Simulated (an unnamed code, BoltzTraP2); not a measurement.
**CuAgBr2 (invented, CuAu-ordered zincblende type): deformation potentials from strained cells**

What does a small strain do to the gap and valleys of CuAgBr2 (invented, CuAu-ordered zincblende type)? The cell was relaxed beforehand at this level; its volume lies 13.4 % under that of the starting entry.

Program: the unnamed code. Level of theory: DFT LDA, scalar-relativistic, plane waves, PAW. Results are calculated unless marked as measured.

### Step 1. The structure

It takes space group P-4m2 (No. 115, tetragonal). The conventional cell has a = 3.976 Å, b = 3.976 Å, c = 6.037 Å, α = 90.00°, β = 90.00°, γ = 90.00°. Nearest to Cu lie 4 Br at 2.39 Å. Nearest to Ag lie 4 Br at 2.61 Å. Br has 2 Cu at 2.39 Å and 2 Ag at 2.61 Å nearest. Farther neighbours and most contacts between anions are not listed.

Structure file:

```cif
data_structure
_symmetry_space_group_name_H-M 'P-4m2'
_symmetry_Int_Tables_number 115
_cell_length_a 3.9756
_cell_length_b 3.9756
_cell_length_c 6.0371
_cell_angle_alpha 90.000
_cell_angle_beta 90.000
_cell_angle_gamma 90.000
_cell_volume 95.42
loop_
_atom_site_label
_atom_site_type_symbol
_atom_site_symmetry_multiplicity
_atom_site_Wyckoff_symbol
_atom_site_fract_x
_atom_site_fract_y
_atom_site_fract_z
_atom_site_occupancy
Cu1 Cu 1 a 0.00000 0.00000 0.00000 1
Ag1 Ag 1 c 0.50000 0.50000 0.50000 1
Br1 Br 2 g 0.00000 0.50000 0.21906 1
```

### Step 2. Tight relaxation

The runs that follow take small differences, which need a base closer to rest than an ordinary relaxation gives.

Contents of input.yaml:

```yaml
crystal:
  lattice:
    - [3.9755991031, 0.0, 0.0]
    - [0.0, 3.9755991031, 0.0]
    - [0.0, 0.0, 6.0371421327]
  atoms:
    - { symbol: Cu, position: [0.0, 0.0, 0.0] }
    - { symbol: Ag, position: [0.5, 0.5, 0.5] }
    - { symbol: Br, position: [0.0, 0.5, 0.2190564551] }
    - { symbol: Br, position: [0.5, 0.0, 0.7809435449] }
kpoints:
  mp_grid: { grid: [10, 10, 6] }
hamiltonian:
  xc: lda
scf:
  occupations: { method: fixed }
output:
  forces: true
  stress: true
  eigenvalues: true
relax:
  adjacent_minimum: "off"
  f_tol: 0.001
  max_steps: 60
  cell: { stress_tol: 0.01 }
```

The run is started by

```sh
$ dft run input.yaml --threads 2 --pin off --max-ram 5120MiB --backend cpu --events-out ev --progress --plain --runs-dir out
```

Numbers of over 12 decimals in the logs are rounded to 6 here.

What it wrote:

```text
Engine: dft, aarch64-unknown-linux-gnu
Pseudopotentials: kind: paw
Pseudopotential: Cu, paw, valence charge 19, recommended cutoff 420 eV (normal), Cu.paw
Pseudopotential: Ag, paw, valence charge 19, recommended cutoff 420 eV (normal), Ag.paw
Pseudopotential: Br, paw, valence charge 7, recommended cutoff 420 eV (normal), Br.paw
Functional definition: SPW92
  exchange = slater_x
[...]
F+E_penalty+E_count = -19402.38090213 eV   max|allowed force component| = 4.229e-5 eV/Å   (the final SCF, on the basis selected at the relaxed cell)
  cell:  # Å, volume = 95.3375 Å³
    - [3.974526, 0.0, 0]
    - [0.0, 3.974526, 0.0]
    - [0, 0.0, 6.035223]
  atoms:
    - { symbol: Cu, position: [0, 0.0, 0] }
    - { symbol: Ag, position: [0.5, 0.5, 0.5] }
    - { symbol: Br, position: [0, 0.5, 0.218980] }
    - { symbol: Br, position: [0.5, 0.0, 0.781020] }
[key lines of the parts left out:]
SCF converged after 7 iterations
Free energy (F): -19402.380902 eV
Fermi energy:    7.234416 eV
P = ⅓ Tr σ = -0.0002 GPa (-0.002 kbar)
```

Elapsed: 50 s, on 2 threads of Arm Neoverse V2, shared host; peak memory 0.48 GiB.

Little changed from the start: no atom moved by 0.005 Å and no cell edge by 0.1 %.

Numbers from this step:

| Property | Result |
| --- | --- |
| free energy | -19402.3809 eV |
| pressure | -1.72e-4 GPa |
| energy per atom | -4850.5952 eV |
| volume per atom | 23.83 Å³ |
| VBM k | 0, 0, 0 |
| CBM k | 0, 0, 0 |
| gap on the ground-state mesh | 0.2921 eV |
| direct gap on the ground-state mesh | 0.2921 eV |

### Step 3. Effective masses

Central differences along 13 directions give the curvature at each extremum. Two step lengths are used, which the caption names.

Contents of input.yaml:

```yaml
crystal:
  lattice:
    - [3.9745258249, 0.0, 0.0]
    - [0.0, 3.9745258249, 0.0]
    - [0.0, 0.0, 6.0352231498]
  atoms:
    - { symbol: Cu, position: [0.0, 0.0, 0.0] }
    - { symbol: Ag, position: [0.5, 0.5, 0.5] }
    - { symbol: Br, position: [0.0, 0.5, 0.2189799588] }
    - { symbol: Br, position: [0.5, 0.0, 0.7810200412] }
kpoints:
  mp_grid: { grid: [10, 10, 6] }
hamiltonian:
  xc: lda
scf:
  occupations: { method: gaussian, width: 0.01 }
  n_extra_bands: 10
output:
  eigenvalues: true
  eigenstates:
    kpoints:
      - [0.0, 0.0, 0.0]
      - [0.005060523, 0.0, 0.0]
      - [0.0, 0.005060523, 0.0]
      - [0.0, 0.0, 0.007684285]
      - [0.00357833, 0.00357833, 0.0]
      - [0.00357833, -0.00357833, 0.0]
      - [0.00357833, 0.0, 0.00543361]
      - [0.00357833, 0.0, -0.00543361]
      [... 151 more points cut here ...]
checkpoint:
  read: start.run
  write: ck
  compress: false
  write_wavefunctions: false
  write_every: 100000
```

What it wrote:

```text
[...]
Crystal: 4 atoms, lattice volume = 95.338 Å³
Basis set: ecut = 420 eV, 1853 PW (Γ)
Bands: 36, of which v1, the nominal top of the filled ones, is band 26 counted from 1 (25 counted from 0)
Symmetry: 8 space group operations
[...]
k-points: 84 of 600 (time reversal used)
[...]
--- Band table (eV; the first three rows and the last of 84) ---
  k-point 0: bands = [... 22 lower, 5.6658, 7.1408, 7.2344, 7.2344, 7.5265, 10.6381, 11.6601, 13.5801, ... 6 higher]
  k-point 1: bands = [... 22 lower, 5.7056, 6.7928, 7.1321, 7.1321, 8.1054, 10.6292, 11.6489, 13.2478, ... 6 higher]
  k-point 2: bands = [... 22 lower, 5.8124, 6.4828, 6.9080, 6.9080, 9.0130, 10.5028, 11.6487, 12.5187, ... 6 higher]
  k-point 83: bands = [... 22 lower, 5.6688, 5.6720, 6.0419, 6.1080, 11.9512, 12.1703, 12.1703, 12.7467, ... 6 higher]
[key lines of the parts left out:]
SCF converged after 2 iterations
Free energy (F): -19402.380902 eV
Fermi energy:    7.380601 eV
```

It took 30 s on 2 threads; peak memory 0.52 GiB; 59 s of CPU time.

Numbers from this step:

- gap: 0.2921 eV
- least direct gap at the extrema: 0.2921 eV

Principal masses from central differences at 0.008 and 0.03 1/Å; none where several bands meet, where no mass tensor could be fitted or where the gap at the point is too small for a parabola. Band extrema:

| band | point | k1 | k2 | k3 | valleys in the zone | degeneracy | E - E_VBM (eV) | direct gap there (eV) | m1 (m_e) | m2 (m_e) | m3 (m_e) | DOS mass of one valley (m_e) | conductivity mass (m_e) | non-parabolicity (1/eV) |
| --- | --- | --- | --- | --- | --- | --- | --- | --- | --- | --- | --- | --- | --- | --- |
| conduction | Γ | 0 | 0 | 0 | 1 | 1 | 0.2921 | 0.2921 | 0.0843 | 0.0843 | 0.102 | 0.0897 | 0.0894 | 2.5 |
| valence | Γ | 0 | 0 | 0 | 1 | 2 | 0 | 0.2921 | - | - | - | - | - | - |
| valence | R | 0 | -0.5 | -0.5 | 2 | 1 | -0.4768 | 2.83 | 0.68 | 1.75 | 2.8 | 1.49 | 1.25 | - |

The refined gap is 0.292 eV, within a few meV of the value on the ground-state mesh.

### Step 4. Strained cell: uniform, +0.5 %

Uniform scaling of the cell gives the volume potentials and the stiffness against it.

The cell differs from the one that the last finished run ended in (a 3.975 → 3.994 Å, b 3.975 → 3.994 Å, c 6.035 → 6.065 Å).

Contents of input.yaml:

```yaml
crystal:
  lattice:
    - [3.994398454, 0.0, 0.0]
    - [0.0, 3.994398454, 0.0]
    - [0.0, 0.0, 6.0653992656]
  atoms:
    - { symbol: Cu, position: [0.0, 0.0, 0.0] }
    - { symbol: Ag, position: [0.5, 0.5, 0.5] }
    - { symbol: Br, position: [0.0, 0.5, 0.2189799588] }
    - { symbol: Br, position: [0.5, 0.0, 0.7810200412] }
kpoints:
  mp_grid: { grid: [8, 8, 6] }
hamiltonian:
  xc: lda
scf:
  occupations: { method: gaussian, width: 0.01 }
  n_extra_bands: 8
output:
  forces: true
  stress: true
  eigenvalues: true
  eigenstates: { kpoints: [[0.0, 0.0, 0.0], [0.0, 0.0, 0.0]] }
  write_potential: true
  volumetric_format: npy
relax:
  adjacent_minimum: "off"
  f_tol: 0.002
  max_steps: 30
```

What it wrote:

```text
[...]
k-point 59: bands = [... 22 lower, 5.5138, 5.5176, 5.8758, 5.9384, 11.6713, 11.9552, 11.9552, 12.4815, ... 4 higher]
--- Relaxed structure (2 steps of the walk, 2 accepted, 0 SCFs on fresh bases) ---
  F+E_penalty+E_count = -19402.37702542 eV   max|allowed force component| = 9.771e-4 eV/Å
  atoms:
    - { symbol: Cu, position: [0, 0.0, 0.0] }
    - { symbol: Ag, position: [0.5, 0.5, 0.5] }
    - { symbol: Br, position: [0.0, 0.5, 0.218904] }
    - { symbol: Br, position: [0.5, 0.0, 0.781096] }
[key lines of the parts left out:]
SCF converged after 5 iterations
Free energy (F): -19402.377025 eV
Fermi energy:    7.162518 eV
P = ⅓ Tr σ = -0.7745 GPa (-7.745 kbar)
```

Run time: 20 s. Hardware: 2 threads; peak memory 0.44 GiB.

Hardly anything moved in the relaxation; the energy changed by under 0.2 meV an atom.

From the run's Fermi level; bands 1 to 26 are filled. Levels at the listed points:

| k1 | k2 | k3 | band 24 (eV) | band 25 (eV) | band 26 (eV) | band 27 (eV) | band 28 (eV) | band 29 (eV) |
| --- | --- | --- | --- | --- | --- | --- | --- | --- |
| 0 | 0 | 0 | -0.2297 | -0.1397 | -0.1397 | 0.1394 | 3.276 | 4.264 |
| 0 | 0 | 0 | -0.2297 | -0.1397 | -0.1397 | 0.1394 | 3.276 | 4.264 |

The pressure is -0.77 GPa.

### Step 5. Strained cell: uniform, -0.5 %

The same strain reversed: the difference of the two runs gives the linear term.

The cell differs from the one that the last finished run ended in (a 3.994 → 3.955 Å, b 3.994 → 3.955 Å, c 6.065 → 6.005 Å).

input.yaml, as its differences from that of step 4:

```diff
@@ -2,5 +2,5 @@
   lattice:
-    - [3.994398454, 0.0, 0.0]
-    - [0.0, 3.994398454, 0.0]
-    - [0.0, 0.0, 6.0653992656]
+    - [3.9546531957, 0.0, 0.0]
+    - [0.0, 3.9546531957, 0.0]
+    - [0.0, 0.0, 6.0050470341]
   atoms:
```

What it wrote:

```text
[...]
Crystal: 4 atoms, lattice volume = 93.915 Å³
Basis set: ecut = 420 eV, 1813 PW (Γ)
Bands: 34, of which v1, the nominal top of the filled ones, is band 26 counted from 1 (25 counted from 0)
Symmetry: 8 space group operations
[...]
k-points: 60 of 384 (time reversal used)
[...]
--- Relaxed structure (2 steps of the walk, 2 accepted, 0 SCFs on fresh bases) ---
  F+E_penalty+E_count = -19402.37686274 eV   max|allowed force component| = 1.122e-3 eV/Å
  atoms:
    - { symbol: Cu, position: [0, 0.0, 0.0] }
    - { symbol: Ag, position: [0.500000, 0.500000, 0.500000] }
    - { symbol: Br, position: [0, 0.500000, 0.219056] }
    - { symbol: Br, position: [0.500000, 0.0, 0.780944] }
[key lines of the parts left out:]
SCF converged after 5 iterations
Free energy (F): -19402.376863 eV
Fermi energy:    7.604526 eV
P = ⅓ Tr σ = 0.8424 GPa (8.424 kbar)
```

Elapsed: 20 s, on 2 threads; peak memory 0.43 GiB; 39 s of CPU time.

Hardly anything moved in the relaxation; the energy changed by under 0.2 meV an atom.

From the run's Fermi level; bands 1 to 26 are filled. Levels at the listed points:

| k1 | k2 | k3 | band 24 (eV) | band 25 (eV) | band 26 (eV) | band 27 (eV) | band 28 (eV) | band 29 (eV) |
| --- | --- | --- | --- | --- | --- | --- | --- | --- |
| 0 | 0 | 0 | -0.25 | -0.1522 | -0.1522 | 0.152 | 3.238 | 4.293 |
| 0 | 0 | 0 | -0.25 | -0.1522 | -0.1522 | 0.152 | 3.238 | 4.293 |

The pressure is 0.84 GPa.

### Step 6. Strained cell: along x, +0.5 %

A stretch along x gives the potentials and stresses for that axis.

The cell differs from the one that the last finished run ended in (a 3.955 → 3.994 Å, b 3.955 → 3.975 Å, c 6.005 → 6.035 Å).

input.yaml, as its differences from that of step 5:

```diff
@@ -2,5 +2,5 @@
   lattice:
-    - [3.9546531957, 0.0, 0.0]
-    - [0.0, 3.9546531957, 0.0]
-    - [0.0, 0.0, 6.0050470341]
+    - [3.994398454, 0.0, 0.0]
+    - [0.0, 3.9745258249, 0.0]
+    - [0.0, 0.0, 6.0352231498]
   atoms:
```

What it wrote:

```text
[...]
Crystal: 4 atoms, lattice volume = 95.814 Å³
Basis set: ecut = 420 eV, 1857 PW (Γ)
Bands: 34, of which v1, the nominal top of the filled ones, is band 26 counted from 1 (25 counted from 0)
Symmetry: 4 space group operations
[...]
k-points: 100 of 384 (time reversal used)
[...]
k-point 99: bands = [... 22 lower, 5.6192, 5.6204, 5.9889, 6.0532, 11.8626, 12.0979, 12.1100, 12.6677, ... 4 higher]
--- Relaxed structure (5 steps of the walk, 5 accepted, 0 SCFs on fresh bases) ---
  F+E_penalty+E_count = -19402.38008861 eV   max|allowed force component| = 1.225e-3 eV/Å
  atoms:
    - { symbol: Cu, position: [0.0, 0.0, -0.000589811] }
    - { symbol: Ag, position: [0.5, 0.5, 0.499343] }
    - { symbol: Br, position: [0.0, 0.5, 0.219537] }
    - { symbol: Br, position: [0.5, 0.0, 0.781710] }
[key lines of the parts left out:]
SCF converged after 4 iterations
Free energy (F): -19402.380089 eV
Fermi energy:    7.307606 eV
P = ⅓ Tr σ = -0.2555 GPa (-2.555 kbar)
```

Wall time 73 s (2 threads); peak memory 0.52 GiB.

Hardly anything moved in the relaxation; the energy changed by under 0.2 meV an atom.

From the run's Fermi level; bands 1 to 26 are filled. Levels at the listed points:

| k1 | k2 | k3 | band 24 (eV) | band 25 (eV) | band 26 (eV) | band 27 (eV) | band 28 (eV) | band 29 (eV) |
| --- | --- | --- | --- | --- | --- | --- | --- | --- |
| 0 | 0 | 0 | -0.2326 | -0.1448 | -0.1447 | 0.1445 | 3.258 | 4.264 |
| 0 | 0 | 0 | -0.2326 | -0.1448 | -0.1447 | 0.1445 | 3.258 | 4.264 |

### Step 7. Strained cell: along x, -0.5 %

The same strain reversed: the difference of the two runs gives the linear term.

The cell differs from the one that the last finished run ended in (a 3.994 → 3.955 Å).

input.yaml, as its differences from that of step 6:

```diff
@@ -2,3 +2,3 @@
   lattice:
-    - [3.994398454, 0.0, 0.0]
+    - [3.9546531957, 0.0, 0.0]
     - [0.0, 3.9745258249, 0.0]
```

What it wrote:

```text
[...]
Crystal: 4 atoms, lattice volume = 94.861 Å³
Basis set: ecut = 420 eV, 1837 PW (Γ)
Bands: 34, of which v1, the nominal top of the filled ones, is band 26 counted from 1 (25 counted from 0)
Symmetry: 4 space group operations
[...]
k-points: 100 of 384 (time reversal used)
[...]
k-point 99: bands = [... 22 lower, 5.7271, 5.7276, 6.0969, 6.1648, 12.0402, 12.2306, 12.2429, 12.8261, ... 4 higher]
--- Relaxed structure (5 steps of the walk, 5 accepted, 0 SCFs on fresh bases) ---
  F+E_penalty+E_count = -19402.38007456 eV   max|allowed force component| = 1.907e-3 eV/Å
  atoms:
    - { symbol: Cu, position: [0.0, 0.0, 0.000587026] }
    - { symbol: Ag, position: [0.5, 0.5, 0.500664] }
    - { symbol: Br, position: [0.0, 0.5, 0.218426] }
    - { symbol: Br, position: [0.5, 0.0, 0.780323] }
[key lines of the parts left out:]
SCF converged after 4 iterations
Free energy (F): -19402.380075 eV
Fermi energy:    7.454894 eV
P = ⅓ Tr σ = 0.2627 GPa (2.627 kbar)
```

It took 69 s on 2 threads; peak memory 0.52 GiB.

Hardly anything moved in the relaxation; the energy changed by under 0.2 meV an atom.

From the run's Fermi level; bands 1 to 26 are filled. Levels at the listed points:

| k1 | k2 | k3 | band 24 (eV) | band 25 (eV) | band 26 (eV) | band 27 (eV) | band 28 (eV) | band 29 (eV) |
| --- | --- | --- | --- | --- | --- | --- | --- | --- |
| 0 | 0 | 0 | -0.2469 | -0.1472 | -0.1468 | 0.1467 | 3.254 | 4.298 |
| 0 | 0 | 0 | -0.2469 | -0.1472 | -0.1468 | 0.1467 | 3.254 | 4.298 |

### Step 8. Strained cell: along z, +0.5 %

A stretch along z gives the potentials and stresses for that axis.

The cell differs from the one that the last finished run ended in (a 3.955 → 3.975 Å, c 6.035 → 6.065 Å).

input.yaml, as its differences from that of step 7:

```diff
@@ -2,5 +2,5 @@
   lattice:
-    - [3.9546531957, 0.0, 0.0]
+    - [3.9745258249, 0.0, 0.0]
     - [0.0, 3.9745258249, 0.0]
-    - [0.0, 0.0, 6.0352231498]
+    - [0.0, 0.0, 6.0653992656]
   atoms:
```

What it wrote:

```text
[...]
Crystal: 4 atoms, lattice volume = 95.814 Å³
Basis set: ecut = 420 eV, 1869 PW (Γ)
Bands: 34, of which v1, the nominal top of the filled ones, is band 26 counted from 1 (25 counted from 0)
Symmetry: 8 space group operations
[...]
k-points: 60 of 384 (time reversal used)
[...]
k-point 59: bands = [... 22 lower, 5.6186, 5.6241, 5.9824, 6.0484, 11.8453, 12.0862, 12.0862, 12.6403, ... 4 higher]
--- Relaxed structure (2 steps of the walk, 2 accepted, 0 SCFs on fresh bases) ---
  F+E_penalty+E_count = -19402.38004585 eV   max|allowed force component| = 1.479e-3 eV/Å
  atoms:
    - { symbol: Cu, position: [0.0, 0.0, 0.0] }
    - { symbol: Ag, position: [0.5, 0.5, 0.5] }
    - { symbol: Br, position: [0.0, 0.5, 0.218980] }
    - { symbol: Br, position: [0.5, 0.0, 0.7810200412] }
[key lines of the parts left out:]
SCF converged after 3 iterations
Free energy (F): -19402.380046 eV
Fermi energy:    7.307511 eV
P = ⅓ Tr σ = -0.2844 GPa (-2.844 kbar)
```

It took 17 s on 2 threads; peak memory 0.44 GiB.

[end of part 1 of 2]

[Launcher and loader lines and one remark on files are left out of these logs.]

[Logs are printed without paths, hosts, clocks, repeated set-up lines and the standing remarks that a program may print on its own settings, such as how far it seeks lower states.]

[Hosts, paths, dates, database ids (printed as entryN), source tags and the programs' standing remarks are cut or masked in the printed files.]
